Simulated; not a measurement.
## 2H-MoS2 3 layers, 2H (AA'): gap against applied field, fitted and tested on a withheld row

System: 2H-MoS2 3 layers, 2H (AA'), 6 S and 3 Mo in the cell. Cell as run: a = 3.151, b = 3.151, c = 33.245 Å, angles 90.0, 90.0, 120.0°, 9 atoms. From the study “3-layer 2H-MoS2 (2H stacking) in a perpendicular field”.

Method: plane-wave DFT, PBE-D3(BJ), built-in PAW; response to a field along the normal, atoms held. The program's warnings: xc potential rough in thin density. Semilocal functionals give gaps that are too small, and excitons are not included. Spin-orbit coupling is left out, which matters for the bands of elements this heavy.

The smaller of the gaps on the path and on the k-mesh, counted as 0 under 0.03 eV.

Computed values, one withheld:

```tsv
applied field (V/Å)	gap (eV)
-0.1	0.9875
0	?
0.1	0.9875
0.2	0.9324
0.3	0.8465
```

**Question.** Choose a law, fit it, and give the withheld gap (applied field = 0 V/Å).

**Law.** A field shifts band edges to first order where they sit on different layers and to second order through mixing, so the gap is fitted as a parabola in the field. In symbols, E_g = c0 + c1 F + c2 F², with gap in eV.

**Fit.** Least squares on 4 rows gives c0 = 1.00452, c1 = -0.0056636 and c2 = -1.74227.

```tsv
applied field (V/Å)	computed	fit	computed − fit
-0.1	0.9875	0.98766	-0.00016
0.1	0.9875	0.98653	0.00097
0.2	0.9324	0.93370	-0.00130
0.3	0.8465	0.84602	0.00048
```

The linear term is -0.00566 eV per V/Å and the quadratic one -1.74 eV per (V/Å)².

**Prediction.** At applied field = 0 V/Å the law predicts 1.00452 eV. The computed value is 1.0072 eV, 0.00268 above the prediction (0.3 % of it). The row lies between fitted rows, so this is an interpolation.

Measured cost of this study's runs, whether or not they are used above (PBE-D3(BJ), MoS2, 9 atoms, k-mesh 18×18×1, cutoff 420 eV), all on 4 threads of Intel Xeon at 2.50GHz (Skylake/Cascade Lake), shared host:

| run | runs | wall time |
| --- | --- | --- |
| SCF, bands and DOS | 1 | 58 s |
| SCF and bands | 4 | 59 to 63 s each |

[Logs are printed without paths, hosts, clocks, repeated set-up lines and the standing remarks that a program may print on its own settings, such as how far it seeks lower states.]

[Hosts, paths, dates, database ids (printed as entryN), source tags and the programs' standing remarks are cut or masked in the printed files.]

[Maps of the electrostatic potential energy from the program leave out the sawtooth potential of an applied field or a dipole correction, so their vacuum need not be flat; planar profiles and work functions include it.]
